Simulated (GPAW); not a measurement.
# Polarising 1T-SrCl2 monolayer with a field along the normal

The dipole of the cell at several fields, atoms fixed. What does the strongest field give, and what length does the slope stand for?

How it was computed: GPAW 26.7.0, plane waves (400 eV), PAW setups, PBE, 9×9 mesh, a dipole layer in the vacuum; geometry relaxed without an applied field with GPAW. The cell's area is 17.18 Å², and e/ε0 = 180.95 V Å.

What came out, but for one run:

| field (V/Å) | dipole (e Å) |
| --- | --- |
| −0.2 | −0.0650 |
| −0.1 | −0.0325 |
| −0.05 | −0.0162 |
| 0.05 | 0.0162 |
| 0.1 | 0.0325 |
| 0.2 | 0.0650 |
| 0.3 | ? |

Q: What is the dipole at 0.3 V/Å?

Worked answer. A line through the 6 points has the slope α = 0.325 e Å per V/Å and the intercept p₀ = 0.0000 e Å (r.m.s. residual 2.8e−05). At 0.3 V/Å it gives p = 0.0000 + 0.325 × 0.3 = 0.0975 e Å; the run gives 0.0975 e Å, so the response stays linear to 0.0 % of the induced part. Dividing by ε0 and the area: α/(ε0 A) = 0.325 × 180.95 / 17.18 = 3.42 Å, against 2.80 Å between the outer nuclei. For a gapped layer this length is t(1 − 1/ε), so it fixes ε only once a thickness t is chosen.

Caveats: This is the electronic response alone; ions that move would add to it in polar layers. No run was spin-polarised, so magnetic states weren't tested.

Wall times in the study that this comes from, which may hold more runs than are used here (GPAW, PBE, SrCl2, 3 atoms, k-mesh 9×9), all on 1 thread of Arm Neoverse V1, shared host:

| run | cutoff | runs | wall time |
| --- | --- | --- | --- |
| relaxation | 600 eV | 1 | 6 min |
| whole script | 400 eV | 8 | 23 to 70 s each |
